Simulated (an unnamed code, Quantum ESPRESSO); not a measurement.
# Ir(111), 4 layers, one monolayer of Na on fcc sites: capacitance across a vacuum gap, part 3 of 6

Aim: potential against charge for Ir(111), 4 layers, one monolayer of Na on fcc sites facing a metal electrode, and the capacitance that follows.

Quantum ESPRESSO 7.5; plane-wave DFT, PBE, GBRV ultrasoft pseudopotentials; geometry by the unnamed code with PAW datasets.

So far. Step 3 (Self-consistent run: charge -0.0192 e): Gauss's law asks for a slope of 180.95 q/A = -0.544 eV/Å in the gap; the run gives -0.540. Step 4 (Ground state: charge -0.0096 e): The electrode's potential over the Fermi level goes from 1.818 to 2.769 eV, the far face's from 5.505 to 5.493 eV.

**5. Self-consistent run**

q2.in reads:

```
&control
  prefix = 'q2'
  outdir = './out'
  pseudo_dir = './pseudo'
  calculation = 'scf'
  tprnfor = .true.
/
&system
  ibrav = 0
  nat = 5
  ntyp = 2
  ecutwfc = 40
  ecutrho = 200
  occupations = 'smearing'
  smearing = 'mv'
  degauss = 0.02
  assume_isolated = 'esm'
  esm_bc = 'bc3'
  tot_charge = 0.0
/
&electrons
  conv_thr = 1e-08
  mixing_beta = 0.4
  electron_maxstep = 120
  mixing_mode = 'local-TF'
  startingpot = 'file'
/
ATOMIC_SPECIES
  Ir  192.2170  ir_pbe_v1.2.uspp.F.UPF
  Na  22.9898  na_pbe_v1.5.uspp.F.UPF
CELL_PARAMETERS angstrom
  2.71529003979442 0.00000000000000 0.00000000000000
  1.35764501989721 2.35151015310483 0.00000000000000
  0.00000000000000 0.00000000000000 24.65107510110000
ATOMIC_POSITIONS crystal
  Ir  -0.000000000000 -0.000000000000 -0.119809814509
  Ir  0.333333333333 0.333333333333 -0.029873573409
  Ir  0.666666666667 0.666666666667 0.060423022487
  Ir  -0.000000000000 -0.000000000000 0.150755319044
  Na  0.333333333333 0.333333333333 0.256128412632
K_POINTS automatic
  12 12 1 0 0 0
```

Run with:

```bash
$ cp -r out/q1.save out/q2.save
$ OMP_NUM_THREADS=1 mpirun -n 4 pw.x -nk 4 -in q2.in > q2.out
```

Output:

```text
[banner, memory and clock lines left out]
Program PWSCF v.7.5 starts
[...]
Message from routine setup:
[...]
number of electrons       =        69.00
     number of Kohn-Sham states=           42
     kinetic-energy cutoff     =      40.0000  Ry
     charge density cutoff     =     200.0000  Ry
[...]
number of k points=    19  Marzari-Vanderbilt smearing, width (Ry)=  0.0200
[...]
Dense  grid:    50819 G-vectors     FFT dimensions: (  24,  24, 216)
[...]
The initial density is read from file :
[...]
negative rho (up, down):  1.276E+00 0.000E+00
     Starting wfcs are   53 randomized atomic wfcs
[...]
negative rho (up, down):  1.283E+00 0.000E+00
[...]
estimated scf accuracy    <       3.57507951 Ry
[...]
negative rho (up, down):  1.283E+00 0.000E+00
[...]
estimated scf accuracy    <       0.45192861 Ry
[...]
negative rho (up, down):  1.280E+00 0.000E+00
[...]
estimated scf accuracy    <       0.03869599 Ry
[...]
negative rho (up, down):  1.278E+00 0.000E+00
[...]
estimated scf accuracy    <       0.00527760 Ry
[...]
negative rho (up, down):  1.276E+00 0.000E+00
[...]
estimated scf accuracy    <       0.01272419 Ry
[...]
negative rho (up, down):  1.274E+00 0.000E+00
[...]
estimated scf accuracy    <       0.00478028 Ry
[...]
negative rho (up, down):  1.276E+00 0.000E+00
[...]
estimated scf accuracy    <       0.00206018 Ry
[...]
negative rho (up, down):  1.277E+00 0.000E+00
[...]
estimated scf accuracy    <       0.00015109 Ry
[...]
negative rho (up, down):  1.277E+00 0.000E+00
[...]
estimated scf accuracy    <       0.00115039 Ry
[...]
negative rho (up, down):  1.276E+00 0.000E+00
[...]
estimated scf accuracy    <       0.00116527 Ry
[...]
negative rho (up, down):  1.276E+00 0.000E+00
[...]
estimated scf accuracy    <       0.00013002 Ry
[...]
negative rho (up, down):  1.276E+00 0.000E+00
[...]
estimated scf accuracy    <       0.00001061 Ry
[...]
negative rho (up, down):  1.276E+00 0.000E+00
[...]
estimated scf accuracy    <       0.00006202 Ry
[...]
negative rho (up, down):  1.276E+00 0.000E+00
[...]
estimated scf accuracy    <       0.00012483 Ry
[...]
negative rho (up, down):  1.276E+00 0.000E+00
[...]
estimated scf accuracy    <       0.00016658 Ry
[...]
negative rho (up, down):  1.276E+00 0.000E+00
[...]
estimated scf accuracy    <       0.00024456 Ry
[...]
negative rho (up, down):  1.276E+00 0.000E+00
[...]
estimated scf accuracy    <       0.00000208 Ry
[...]
negative rho (up, down):  1.276E+00 0.000E+00
[...]
estimated scf accuracy    <       0.00002550 Ry
[...]
negative rho (up, down):  1.276E+00 0.000E+00
[...]
estimated scf accuracy    <       0.00000853 Ry
[...]
negative rho (up, down):  1.276E+00 0.000E+00
[...]
estimated scf accuracy    <       0.00000664 Ry
[...]
negative rho (up, down):  1.276E+00 0.000E+00
[...]
estimated scf accuracy    <       0.00000506 Ry
[...]
negative rho (up, down):  1.276E+00 0.000E+00
[...]
estimated scf accuracy    <       0.00000027 Ry
[...]
negative rho (up, down):  1.276E+00 0.000E+00
[...]
estimated scf accuracy    <       0.00000004 Ry
[...]
negative rho (up, down):  1.276E+00 0.000E+00
[...]
estimated scf accuracy    <       0.00000002 Ry
[...]
negative rho (up, down):  1.276E+00 0.000E+00
[...]
the Fermi energy is    -3.7592 ev
!    total energy              =    -822.32412985 Ry
     estimated scf accuracy    <          9.4E-09 Ry
     smearing contrib. (-TS)   =      -0.00038614 Ry
     internal energy E=F+TS    =    -822.32374371 Ry
[...]
one-electron contribution =  -93282.90167658 Ry
     hartree contribution      =   46634.30625126 Ry
     xc contribution           =    -215.90223166 Ry
     ewald contribution        =   46042.17391326 Ry
     convergence has been achieved in  25 iterations
     negative rho (up, down):  1.276E+00 0.000E+00
[...]
Total force =     0.012253     Total SCF correction =     0.001141
[...]
```

Read from the output:

| Property | Result |
| --- | --- |
| Fermi energy | -3.759 eV |
| vacuum line at the lower end of the cell, over the Fermi level | 5.484 eV |
| slope of the potential above | 9.90e-4 eV/Å |
| vacuum line at the upper end of the cell, over the Fermi level | 3.759 eV |

The run needed 25 iterations to bring the estimated error under 1e-08 Ry.

The electrode's potential over the Fermi level goes from 2.769 to 3.759 eV, the far face's from 5.493 to 5.484 eV.

**6. SCF with pw.x: charge 0.0096 e**

q3.in, as its differences from the input of step 5:

```diff
@@ -1,3 +1,3 @@
 &control
-  prefix = 'q2'
+  prefix = 'q3'
   outdir = './out'
@@ -18,3 +18,3 @@
   esm_bc = 'bc3'
-  tot_charge = 0.0
+  tot_charge = 0.0096
 /
```

Run with:

```bash
$ cp -r out/q2.save out/q3.save
$ OMP_NUM_THREADS=1 mpirun -n 4 pw.x -nk 4 -in q3.in > q3.out
```

Output:

```text
[banner, memory and clock lines left out]
Program PWSCF v.7.5 starts
[...]
Message from routine setup:
[...]
number of electrons       =        68.99
     number of Kohn-Sham states=           41
     kinetic-energy cutoff     =      40.0000  Ry
     charge density cutoff     =     200.0000  Ry
[...]
number of k points=    19  Marzari-Vanderbilt smearing, width (Ry)=  0.0200
[...]
Dense  grid:    50819 G-vectors     FFT dimensions: (  24,  24, 216)
[...]
The initial density is read from file :
[...]
negative rho (up, down):  1.276E+00 0.000E+00
     Starting wfcs are   53 randomized atomic wfcs
[...]
negative rho (up, down):  1.283E+00 0.000E+00
[...]
estimated scf accuracy    <       3.59579011 Ry
[...]
negative rho (up, down):  1.283E+00 0.000E+00
[...]
estimated scf accuracy    <       0.42900292 Ry
[...]
negative rho (up, down):  1.281E+00 0.000E+00
[...]
estimated scf accuracy    <       0.05022454 Ry
[...]
negative rho (up, down):  1.279E+00 0.000E+00
[...]
estimated scf accuracy    <       0.00968701 Ry
[...]
negative rho (up, down):  1.276E+00 0.000E+00
[...]
estimated scf accuracy    <       0.01873617 Ry
[...]
negative rho (up, down):  1.274E+00 0.000E+00
[...]
estimated scf accuracy    <       0.00439004 Ry
[...]
negative rho (up, down):  1.275E+00 0.000E+00
[...]
estimated scf accuracy    <       0.00221251 Ry
[...]
negative rho (up, down):  1.277E+00 0.000E+00
[...]
estimated scf accuracy    <       0.00059052 Ry
[...]
negative rho (up, down):  1.277E+00 0.000E+00
[...]
estimated scf accuracy    <       0.00082613 Ry
[...]
negative rho (up, down):  1.276E+00 0.000E+00
[...]
estimated scf accuracy    <       0.00093452 Ry
[...]
negative rho (up, down):  1.274E+00 0.000E+00
[...]
estimated scf accuracy    <       0.00147064 Ry
[...]
negative rho (up, down):  1.275E+00 0.000E+00
[...]
estimated scf accuracy    <       0.00007000 Ry
[...]
negative rho (up, down):  1.275E+00 0.000E+00
[...]
estimated scf accuracy    <       0.00003502 Ry
[...]
negative rho (up, down):  1.275E+00 0.000E+00
[...]
estimated scf accuracy    <       0.00009211 Ry
[...]
negative rho (up, down):  1.276E+00 0.000E+00
[...]
estimated scf accuracy    <       0.00002140 Ry
[...]
negative rho (up, down):  1.276E+00 0.000E+00
[...]
estimated scf accuracy    <       0.00000397 Ry
[...]
negative rho (up, down):  1.276E+00 0.000E+00
[...]
estimated scf accuracy    <       0.00001331 Ry
[...]
negative rho (up, down):  1.276E+00 0.000E+00
[...]
estimated scf accuracy    <       0.00002225 Ry
[...]
negative rho (up, down):  1.276E+00 0.000E+00
[...]
estimated scf accuracy    <       0.00002781 Ry
[...]
negative rho (up, down):  1.276E+00 0.000E+00
[...]
estimated scf accuracy    <       0.00000925 Ry
[...]
negative rho (up, down):  1.276E+00 0.000E+00
[...]
estimated scf accuracy    <       0.00000069 Ry
[...]
negative rho (up, down):  1.276E+00 0.000E+00
[...]
estimated scf accuracy    <       0.00000283 Ry
[...]
negative rho (up, down):  1.276E+00 0.000E+00
[...]
estimated scf accuracy    <       0.00000089 Ry
[...]
negative rho (up, down):  1.276E+00 0.000E+00
[...]
estimated scf accuracy    <       0.00000009 Ry
[...]
negative rho (up, down):  1.276E+00 0.000E+00
[...]
estimated scf accuracy    <       0.00000004 Ry
[...]
negative rho (up, down):  1.276E+00 0.000E+00
[...]
estimated scf accuracy    <       0.00000002 Ry
[...]
negative rho (up, down):  1.276E+00 0.000E+00
[...]
the Fermi energy is    -4.7810 ev
!    total energy              =    -822.32068333 Ry
     estimated scf accuracy    <          2.6E-09 Ry
     smearing contrib. (-TS)   =      -0.00038393 Ry
     internal energy E=F+TS    =    -822.32029940 Ry
[...]
one-electron contribution =  -93277.74200894 Ry
     hartree contribution      =   46629.14729545 Ry
     xc contribution           =    -215.89949917 Ry
     ewald contribution        =   46042.17391326 Ry
     convergence has been achieved in  27 iterations
     negative rho (up, down):  1.276E+00 0.000E+00
[...]
Total force =     0.012196     Total SCF correction =     0.000434
[...]
```

This step gave:

| Property | Result |
| --- | --- |
| Fermi energy | -4.781 eV |
| vacuum line at the lower end of the cell, over the Fermi level | 5.494 eV |
| slope of the potential above | 0.2723 eV/Å |
| vacuum line at the upper end of the cell, over the Fermi level | 4.781 eV |

The electrode's potential over the Fermi level goes from 3.759 to 4.781 eV, the far face's from 5.484 to 5.494 eV.

**7. Ground state: charge 0.0192 e**

q4.in, as its differences from the input of step 6:

```diff
@@ -1,3 +1,3 @@
 &control
-  prefix = 'q3'
+  prefix = 'q4'
   outdir = './out'
@@ -18,3 +18,3 @@
   esm_bc = 'bc3'
-  tot_charge = 0.0096
+  tot_charge = 0.0192
 /
```

Run with:

```bash
$ cp -r out/q3.save out/q4.save
$ OMP_NUM_THREADS=1 mpirun -n 4 pw.x -nk 4 -in q4.in > q4.out
```

Output:

```text
[banner, memory and clock lines left out]
Program PWSCF v.7.5 starts
[...]
Message from routine setup:
[...]
number of electrons       =        68.98
     number of Kohn-Sham states=           41
     kinetic-energy cutoff     =      40.0000  Ry
     charge density cutoff     =     200.0000  Ry
[...]
number of k points=    19  Marzari-Vanderbilt smearing, width (Ry)=  0.0200
[...]
Dense  grid:    50819 G-vectors     FFT dimensions: (  24,  24, 216)
[...]
The initial density is read from file :
[...]
negative rho (up, down):  1.276E+00 0.000E+00
     Starting wfcs are   53 randomized atomic wfcs
[...]
negative rho (up, down):  1.283E+00 0.000E+00
[...]
estimated scf accuracy    <       3.52574662 Ry
[...]
negative rho (up, down):  1.283E+00 0.000E+00
[...]
estimated scf accuracy    <       0.43244529 Ry
[...]
negative rho (up, down):  1.281E+00 0.000E+00
[...]
estimated scf accuracy    <       0.06642896 Ry
[...]
negative rho (up, down):  1.279E+00 0.000E+00
[...]
estimated scf accuracy    <       0.01375198 Ry
[...]
negative rho (up, down):  1.275E+00 0.000E+00
[...]
estimated scf accuracy    <       0.02029052 Ry
[...]
negative rho (up, down):  1.274E+00 0.000E+00
[...]
estimated scf accuracy    <       0.00496540 Ry
[...]
negative rho (up, down):  1.274E+00 0.000E+00
[...]
estimated scf accuracy    <       0.00296527 Ry
[...]
negative rho (up, down):  1.277E+00 0.000E+00
[...]
estimated scf accuracy    <       0.00263286 Ry
[...]
negative rho (up, down):  1.276E+00 0.000E+00
[...]
estimated scf accuracy    <       0.00056125 Ry
[...]
negative rho (up, down):  1.276E+00 0.000E+00
[...]
estimated scf accuracy    <       0.00099329 Ry
[...]
negative rho (up, down):  1.275E+00 0.000E+00
[...]
estimated scf accuracy    <       0.00033296 Ry
[...]
negative rho (up, down):  1.275E+00 0.000E+00
[...]
estimated scf accuracy    <       0.00027546 Ry
[...]
negative rho (up, down):  1.276E+00 0.000E+00
[...]
estimated scf accuracy    <       0.00026970 Ry
[...]
negative rho (up, down):  1.276E+00 0.000E+00
[...]
estimated scf accuracy    <       0.00011829 Ry
[...]
negative rho (up, down):  1.276E+00 0.000E+00
[...]
estimated scf accuracy    <       0.00002288 Ry
[...]
negative rho (up, down):  1.276E+00 0.000E+00
[...]
estimated scf accuracy    <       0.00002269 Ry
[...]
negative rho (up, down):  1.276E+00 0.000E+00
[...]
estimated scf accuracy    <       0.00001780 Ry
[...]
negative rho (up, down):  1.276E+00 0.000E+00
[...]
estimated scf accuracy    <       0.00000325 Ry
[...]
negative rho (up, down):  1.276E+00 0.000E+00
[...]
estimated scf accuracy    <       0.00000881 Ry
[...]
negative rho (up, down):  1.276E+00 0.000E+00
[...]
estimated scf accuracy    <       0.00000856 Ry
[...]
negative rho (up, down):  1.276E+00 0.000E+00
[...]
estimated scf accuracy    <       0.00000613 Ry
[...]
negative rho (up, down):  1.276E+00 0.000E+00
[...]
estimated scf accuracy    <       0.00000368 Ry
[...]
negative rho (up, down):  1.276E+00 0.000E+00
[...]
estimated scf accuracy    <       0.00000081 Ry
[...]
negative rho (up, down):  1.276E+00 0.000E+00
[...]
estimated scf accuracy    <       0.00000057 Ry
[...]
negative rho (up, down):  1.276E+00 0.000E+00
[...]
estimated scf accuracy    <       0.00000032 Ry
[...]
negative rho (up, down):  1.276E+00 0.000E+00
[...]
estimated scf accuracy    <       0.00000029 Ry
[...]
negative rho (up, down):  1.276E+00 0.000E+00
[...]
estimated scf accuracy    <       0.00000016 Ry
[...]
negative rho (up, down):  1.276E+00 0.000E+00
[...]
estimated scf accuracy    <       0.00000010 Ry
[...]
negative rho (up, down):  1.276E+00 0.000E+00
[...]
the Fermi energy is    -5.8281 ev
!    total energy              =    -822.31669435 Ry
     estimated scf accuracy    <          9.9E-09 Ry
     smearing contrib. (-TS)   =      -0.00038130 Ry
     internal energy E=F+TS    =    -822.31631305 Ry
[...]
one-electron contribution =  -93272.39015747 Ry
     hartree contribution      =   46623.79647174 Ry
     xc contribution           =    -215.89654058 Ry
     ewald contribution        =   46042.17391326 Ry
     convergence has been achieved in  29 iterations
     negative rho (up, down):  1.276E+00 0.000E+00
[...]
Total force =     0.012345     Total SCF correction =     0.000934
[...]
```

This step gave:

| Property | Result |
| --- | --- |
| Fermi energy | -5.828 eV |
| vacuum line at the lower end of the cell, over the Fermi level | 5.480 eV |
| slope of the potential above | 0.5438 eV/Å |
| vacuum line at the upper end of the cell, over the Fermi level | 5.828 eV |

The electrode's potential over the Fermi level goes from 4.781 to 5.828 eV, the far face's from 5.494 to 5.480 eV.

(Continued in part 4 of 6.)

[Logs are printed without paths, hosts, clocks, repeated set-up lines and the standing remarks that a program may print on its own settings, such as how far it seeks lower states.]

[Hosts, paths, dates, database ids (printed as entryN), source tags and the programs' standing remarks are cut or masked in the printed files.]

[Maps of the electrostatic potential energy from the unnamed code leave out the sawtooth potential of an applied field or a dipole correction, so their vacuum need not be flat; planar profiles and work functions include it.]
